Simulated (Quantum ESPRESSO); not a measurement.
# NaMgI3 (invented, perovskite type): band edges, effective masses and transport, part 2 of 5

Wanted: the gap, valleys, effective masses and constant-relaxation-time transport of NaMgI3 (invented, perovskite type).

Quantum ESPRESSO 7.5; DFT PBE, scalar-relativistic, plane waves, GBRV ultrasoft pseudopotentials.

So far, gap on the ground-state mesh (eV): step 2 (a first look on a coarse mesh) 1.16.

## (3) Relaxation

Band edges move by tens of meV for each per cent of volume, so cell and ions are relaxed before anything is read from the bands.

relax.in reads:

```
&control
   calculation = 'vc-relax'
   prefix = 'x'
   outdir = './tmp'
   pseudo_dir = './pseudo'
   tprnfor = .true.
   tstress = .true.
   forc_conv_thr = 2.0d-05
   etot_conv_thr = 1.0d-07
   nstep = 40
/
&system
   ibrav = 0
   nat = 5
   ntyp = 3
   ecutwfc = 45.0
   ecutrho = 270.0
   occupations = 'fixed'
   nbnd = 22
/
&electrons
   conv_thr = 1.0d-11
   mixing_beta = 0.7
   electron_maxstep = 100
/
&ions
/
&cell
   press_conv_thr = 0.1
/
ATOMIC_SPECIES
 Na     22.9898  Na.upf
 Mg     24.3050  Mg.upf
 I     126.9045  I.upf
CELL_PARAMETERS angstrom
     5.840000000    0.000000000    0.000000000
     0.000000000    5.840000000    0.000000000
     0.000000000    0.000000000    5.840000000
ATOMIC_POSITIONS crystal
 Na     0.000000000   0.000000000   0.000000000
 Mg     0.500000000   0.500000000   0.500000000
 I      0.500000000   0.500000000   0.000000000
 I      0.500000000   0.000000000   0.500000000
 I      0.000000000   0.500000000   0.500000000
K_POINTS automatic
 4 4 4 0 0 0
```

Started as:

```bash
$ OMP_NUM_THREADS=1 mpirun -n 4 pw.x -nk 4 -in relax.in > relax.out
```

The log of the run:

```text
[banner, memory and clock lines left out]
Program PWSCF v.7.5

     Message from routine setup:
     using ibrav=0 with symmetry is DISCOURAGED, use correct ibrav instead

     G-vector sticks info

     bravais-lattice index     =            0
     lattice parameter (alat)  =      11.0360  a.u.
     unit-cell volume          =    1344.1110 (a.u.)^3
     number of atoms/cell      =            5
     number of atomic types    =            3
     number of electrons       =        40.00
     number of Kohn-Sham states=           22
     kinetic-energy cutoff     =      45.0000  Ry
     charge density cutoff     =     270.0000  Ry
     scf convergence threshold =      1.0E-11
     mixing beta               =       0.7000
     number of iterations used =            8  plain     mixing
     energy convergence thresh.=      1.0E-07
     force convergence thresh. =      2.0E-05
     press convergence thresh. =      1.0E-01
     Exchange-correlation= SLA  PW   PBE  PBE
                           (   1   4   3   4   0   0   0)
     nstep                     =           40

     celldm(1)=  11.036001  celldm(2)=   0.000000  celldm(3)=   0.000000
     celldm(4)=   0.000000  celldm(5)=   0.000000  celldm(6)=   0.000000

     crystal axes: (cart. coord. in units of alat)
               a(1) = (   1.000000   0.000000   0.000000 )
               a(2) = (   0.000000   1.000000   0.000000 )
               a(3) = (   0.000000   0.000000   1.000000 )

     reciprocal axes: (cart. coord. in units 2 pi/alat)
               b(1) = (  1.000000  0.000000  0.000000 )
               b(2) = (  0.000000  1.000000  0.000000 )
               b(3) = (  0.000000  0.000000  1.000000 )

     PseudoPot. # 1 for Na read from file:
     ./pseudo/Na.upf
     Pseudo is Ultrasoft, Zval =  9.0
     Using radial grid of  819 points,  5 beta functions with:
                l(1) =   0
                l(2) =   0
                l(3) =   1
                l(4) =   1
                l(5) =   2
     Q(r) pseudized with  8 coefficients,  rinner =    1.250   1.250   1.250
                                                       1.250   1.250

     PseudoPot. # 2 for Mg read from file:
     ./pseudo/Mg.upf
     Pseudo is Ultrasoft, Zval = 10.0
     Using radial grid of  821 points,  7 beta functions with:
                l(1) =   0
                l(2) =   0
                l(3) =   0
                l(4) =   1
                l(5) =   1
                l(6) =   2
                l(7) =   2
     Q(r) pseudized with  8 coefficients,  rinner =    1.200   1.200   1.200
                                                       1.200   1.200

     PseudoPot. # 3 for I  read from file:
     ./pseudo/I.upf
     Pseudo is Ultrasoft + core correction, Zval =  7.0
     Using radial grid of  893 points,  6 beta functions with:
                l(1) =   0
                l(2) =   0
                l(3) =   1
                l(4) =   1
[...]
Q(r) pseudized with  8 coefficients,  rinner =    1.500   1.500   1.500
                                                       1.500   1.500

     atomic species   valence    mass     pseudopotential
     Na                9.00    22.98980     Na( 1.00)
     Mg               10.00    24.30500     Mg( 1.00)
     I                 7.00   126.90450     I ( 1.00)

     48 Sym. Ops., with inversion, found

   Cartesian axes

     site n.     atom                  positions (alat units)
         1        Na     tau(   1) = (   0.0000000   0.0000000   0.0000000  )
         2        Mg     tau(   2) = (   0.5000000   0.5000000   0.5000000  )
         3        I      tau(   3) = (   0.5000000   0.5000000   0.0000000  )
         4        I      tau(   4) = (   0.5000000   0.0000000   0.5000000  )
         5        I      tau(   5) = (   0.0000000   0.5000000   0.5000000  )

     number of k points=    10
                       cart. coord. in units 2pi/alat
        k(    1) = (   0.0000000   0.0000000   0.0000000), wk =   0.0312500
        k(    2) = (   0.0000000   0.0000000   0.2500000), wk =   0.1875000
        k(    3) = (   0.0000000   0.0000000  -0.5000000), wk =   0.0937500
        k(    4) = (   0.0000000   0.2500000   0.2500000), wk =   0.3750000
        k(    5) = (   0.0000000   0.2500000  -0.5000000), wk =   0.3750000
        k(    6) = (   0.0000000  -0.5000000  -0.5000000), wk =   0.0937500
        k(    7) = (   0.2500000   0.2500000   0.2500000), wk =   0.2500000
        k(    8) = (   0.2500000   0.2500000  -0.5000000), wk =   0.3750000
        k(    9) = (   0.2500000  -0.5000000  -0.5000000), wk =   0.1875000
        k(   10) = (  -0.5000000  -0.5000000  -0.5000000), wk =   0.0312500

     Dense  grid:   100401 G-vectors     FFT dimensions: (  60,  60,  60)

     Smooth grid:    54891 G-vectors     FFT dimensions: (  48,  48,  48)

     Check: negative core charge=   -0.000002

     Initial potential from superposition of free atoms

     starting charge      39.6932, renormalised to      40.0000
     Starting wfcs are   22 randomized atomic wfcs

     per-process dynamical memory:    82.1 Mb

     Self-consistent Calculation

     iteration #  1     ecut=    45.00 Ry     beta= 0.70
     Davidson diagonalization with overlap
     ethr =  1.00E-02,  avg # of iterations =  2.5

     Threshold (ethr) on eigenvalues was too large:
     Diagonalizing with lowered threshold

     Davidson diagonalization with overlap
     ethr =  3.97E-04,  avg # of iterations =  2.6

     total energy              =    -417.93425559 Ry
     estimated scf accuracy    <       0.14453896 Ry

     iteration #  2     ecut=    45.00 Ry     beta= 0.70
     Davidson diagonalization with overlap
     ethr =  3.61E-04,  avg # of iterations =  2.0

     total energy              =    -417.96759899 Ry
     estimated scf accuracy    <       0.01543038 Ry

     iteration #  3     ecut=    45.00 Ry     beta= 0.70
     Davidson diagonalization with overlap
     ethr =  3.86E-05,  avg # of iterations =  2.4

     total energy              =    -417.96959406 Ry
     estimated scf accuracy    <       0.00059708 Ry

     iteration #  4     ecut=    45.00 Ry     beta= 0.70
     Davidson diagonalization with overlap
     ethr =  1.49E-06,  avg # of iterations =  4.6

     total energy              =    -417.96969844 Ry
     estimated scf accuracy    <       0.00005453 Ry

     iteration #  5     ecut=    45.00 Ry     beta= 0.70
     Davidson diagonalization with overlap
     ethr =  1.36E-07,  avg # of iterations =  3.7

     total energy              =    -417.96971613 Ry
     estimated scf accuracy    <       0.00000110 Ry

     iteration #  6     ecut=    45.00 Ry     beta= 0.70
[...]
./pseudo/Mg.upf
     Pseudo is Ultrasoft, Zval = 10.0
     Using radial grid of  821 points,  7 beta functions with:
[...]
l(6) =   2
                l(7) =   2
     Q(r) pseudized with  8 coefficients,  rinner =    1.200   1.200   1.200
                                                       1.200   1.200

     PseudoPot. # 3 for I  read from file:
     ./pseudo/I.upf
     Pseudo is Ultrasoft + core correction, Zval =  7.0
     Using radial grid of  893 points,  6 beta functions with:
                l(1) =   0
                l(2) =   0
                l(3) =   1
                l(4) =   1
                l(5) =   2
                l(6) =   2
     Q(r) pseudized with  8 coefficients,  rinner =    1.500   1.500   1.500
                                                       1.500   1.500

     atomic species   valence    mass     pseudopotential
     Na                9.00    22.98980     Na( 1.00)
     Mg               10.00    24.30500     Mg( 1.00)
     I                 7.00   126.90450     I ( 1.00)

     48 Sym. Ops., with inversion, found

   Cartesian axes

     site n.     atom                  positions (alat units)
         1        Na     tau(   1) = (   0.0000000   0.0000000   0.0000000  )
         2        Mg     tau(   2) = (   0.4978747   0.4978747   0.4978747  )
         3        I      tau(   3) = (   0.4978747   0.4978747   0.0000000  )
         4        I      tau(   4) = (   0.4978747   0.0000000   0.4978747  )
         5        I      tau(   5) = (   0.0000000   0.4978747   0.4978747  )

     number of k points=    10
                       cart. coord. in units 2pi/alat
        k(    1) = (   0.0000000   0.0000000   0.0000000), wk =   0.0312500
        k(    2) = (   0.0000000   0.0000000   0.2510672), wk =   0.1875000
        k(    3) = (   0.0000000   0.0000000  -0.5021344), wk =   0.0937500
        k(    4) = (   0.0000000   0.2510672   0.2510672), wk =   0.3750000
        k(    5) = (   0.0000000   0.2510672  -0.5021344), wk =   0.3750000
        k(    6) = (   0.0000000  -0.5021344  -0.5021344), wk =   0.0937500
        k(    7) = (   0.2510672   0.2510672   0.2510672), wk =   0.2500000
        k(    8) = (   0.2510672   0.2510672  -0.5021344), wk =   0.3750000
        k(    9) = (   0.2510672  -0.5021344  -0.5021344), wk =   0.1875000
        k(   10) = (  -0.5021344  -0.5021344  -0.5021344), wk =   0.0312500

     Dense  grid:    99561 G-vectors     FFT dimensions: (  60,  60,  60)

     Smooth grid:    54339 G-vectors     FFT dimensions: (  48,  48,  48)

     Check: negative core charge=   -0.000002

     Initial potential from superposition of free atoms

     starting charge      39.6932, renormalised to      40.0000
     Starting wfcs are   22 randomized atomic wfcs

     per-process dynamical memory:    82.4 Mb

     Self-consistent Calculation

[...]
total energy              =    -417.96983538 Ry
[...]
iteration #  5     ecut=    45.00 Ry     beta= 0.70
     Davidson diagonalization with overlap
     ethr =  5.77E-08,  avg # of iterations =  2.0

     total energy              =    -417.96984089 Ry
     estimated scf accuracy    <       0.00000171 Ry

     iteration #  6     ecut=    45.00 Ry     beta= 0.70
     Davidson diagonalization with overlap
     ethr =  4.27E-09,  avg # of iterations =  4.9

     total energy              =    -417.96984200 Ry
     estimated scf accuracy    <       0.00000032 Ry

     iteration #  7     ecut=    45.00 Ry     beta= 0.70
     Davidson diagonalization with overlap
     ethr =  7.99E-10,  avg # of iterations =  3.1

     total energy              =    -417.96984211 Ry
     estimated scf accuracy    <          6.9E-09 Ry

     iteration #  8     ecut=    45.00 Ry     beta= 0.70
     Davidson diagonalization with overlap
     ethr =  1.72E-11,  avg # of iterations =  6.0

     total energy              =    -417.96984212 Ry
     estimated scf accuracy    <          1.0E-09 Ry

     iteration #  9     ecut=    45.00 Ry     beta= 0.70
     Davidson diagonalization with overlap
     ethr =  2.62E-12,  avg # of iterations =  3.3

     total energy              =    -417.96984212 Ry
     estimated scf accuracy    <          1.3E-10 Ry

     iteration # 10     ecut=    45.00 Ry     beta= 0.70
     Davidson diagonalization with overlap
     ethr =  3.23E-13,  avg # of iterations =  3.6

     total energy              =    -417.96984212 Ry
     estimated scf accuracy    <          2.7E-12 Ry

     iteration # 11     ecut=    45.00 Ry     beta= 0.70
     Davidson diagonalization with overlap
     ethr =  1.00E-13,  avg # of iterations =  2.6

     total energy              =    -417.96984212 Ry
     estimated scf accuracy    <          8.0E-13 Ry

     iteration # 12     ecut=    45.00 Ry     beta= 0.70
     Davidson diagonalization with overlap
     ethr =  1.00E-13,  avg # of iterations =  1.0

     End of self-consistent calculation

          k = 0.0000 0.0000 0.0000 (  6763 PWs)   bands (ev):

[...]
k = 0.0000 0.0000 0.2511 (  6807 PWs)   bands (ev):

[...]
k = 0.0000 0.0000-0.5021 (  6816 PWs)   bands (ev):

[...]
k = 0.0000 0.2511 0.2511 (  6767 PWs)   bands (ev):

[...]
k = 0.0000 0.2511-0.5021 (  6754 PWs)   bands (ev):

[...]
k = 0.0000-0.5021-0.5021 (  6784 PWs)   bands (ev):

[...]
0.9061   0.9061   1.1633   2.1755   6.0631   7.2807

          k = 0.2511 0.2511 0.2511 (  6746 PWs)   bands (ev):

   -73.7862 -50.4372 -40.5476 -40.5476 -40.5476 -22.3356 -22.3356 -22.3356
    -9.5241  -9.0994  -9.0994  -1.7492  -0.0795  -0.0795   0.2228   0.5892
     0.5892   1.7314   1.7620   1.7620   5.1129   5.8248

          k = 0.2511 0.2511-0.5021 (  6754 PWs)   bands (ev):

   -73.7862 -50.4372 -40.5476 -40.5476 -40.5476 -22.3356 -22.3356 -22.3356
    -9.3877  -9.2313  -9.0950  -1.9869  -0.0642   0.1232   0.1822   0.2144
     0.9083   1.6253   1.7635   1.8691   5.6076   6.1724

          k = 0.2511-0.5021-0.5021 (  6784 PWs)   bands (ev):

   -73.7862 -50.4372 -40.5476 -40.5476 -40.5476 -22.3356 -22.3356 -22.3356
    -9.2426  -9.2256  -9.2256  -2.2973  -0.2657   0.0723   0.0723   0.5028
     1.1706   1.7455   1.7455   2.1824   5.2635   7.0001

          k =-0.5021-0.5021-0.5021 (  6776 PWs)   bands (ev):

   -73.7862 -50.4372 -40.5476 -40.5476 -40.5476 -22.3356 -22.3356 -22.3356
    -9.2202  -9.2202  -9.2202  -2.6470  -0.2186  -0.2186  -0.2186   1.1780
     1.1780   2.1895   2.1895   2.1895   4.8052   6.6173

     highest occupied, lowest unoccupied level (ev):     2.1895    3.3684

!    total energy              =    -417.96984212 Ry
     estimated scf accuracy    <          5.6E-15 Ry

     The total energy is the sum of the following terms:
     one-electron contribution =    -221.34876354 Ry
     hartree contribution      =     117.03205487 Ry
     xc contribution           =    -176.54186632 Ry
     ewald contribution        =    -137.11126713 Ry

     convergence has been achieved in  12 iterations

     Forces acting on atoms (cartesian axes, Ry/au):

     atom    1 type  1   force =     0.00000000    0.00000000    0.00000000
     atom    2 type  2   force =     0.00000000    0.00000000    0.00000000
     atom    3 type  3   force =     0.00000000    0.00000000    0.00000000
     atom    4 type  3   force =     0.00000000    0.00000000    0.00000000
     atom    5 type  3   force =     0.00000000    0.00000000    0.00000000

     Total force =     0.000000     Total SCF correction =     0.000000

     Computing stress (Cartesian axis) and pressure

          total   stress  (Ry/bohr**3)                   (kbar)     P=        0.00
   0.00000003   0.00000000   0.00000000            0.00        0.00        0.00
   0.00000000   0.00000003   0.00000000            0.00        0.00        0.00
   0.00000000   0.00000000   0.00000003            0.00        0.00        0.00

     XML data file, charge density, pseudopotentials, collected wavefunctions
```

The job ended after 2.1 min (4 MPI ranks of Intel Xeon Platinum 8488C (Sapphire Rapids), shared host; peak memory 0.22 GiB; 8.3 min of CPU time).

Relaxation path:

```tsv
step	energy less that of the first step (eV)	largest force (eV/Å)	volume (Å³)
1	0.0000	0.0000	199.18
2	-0.0003	0.0000	198.93
3	-0.0008	0.0000	198.57
4	-0.0013	0.0000	198.03
5	-0.0018	0.0000	197.21
6	-0.0019	0.0000	196.65
7	-0.0019	0.0000	196.65
8	-0.0017	0.0000	196.65
```

```tsv
conventional cell, symmetrised	before	after	change
a (Å)	5.840	5.815	-0.4 %
b (Å)	5.840	5.815	-0.4 %
c (Å)	5.840	5.815	-0.4 %
volume (Å³/atom)	39.84	39.33	-1.3 %
```

This step gave:

```yaml
free_energy: -5686.7694 eV
energy_per_atom: -1137.3539 eV
volume_per_atom: 39.33 Å³
pressure: 0 GPa
gap_on_the_ground_state_mesh: 1.179 eV
```

The cell shrank by 1.3 % in volume.

(Part 2 of 5 ends here.)

[Launcher and loader lines and one remark on files are left out of these logs.]

[Logs are printed without paths, hosts, clocks, repeated set-up lines and the standing remarks that a program may print on its own settings, such as how far it seeks lower states.]

[Hosts, paths, dates, database ids (printed as entryN), source tags and the programs' standing remarks are cut or masked in the printed files.]
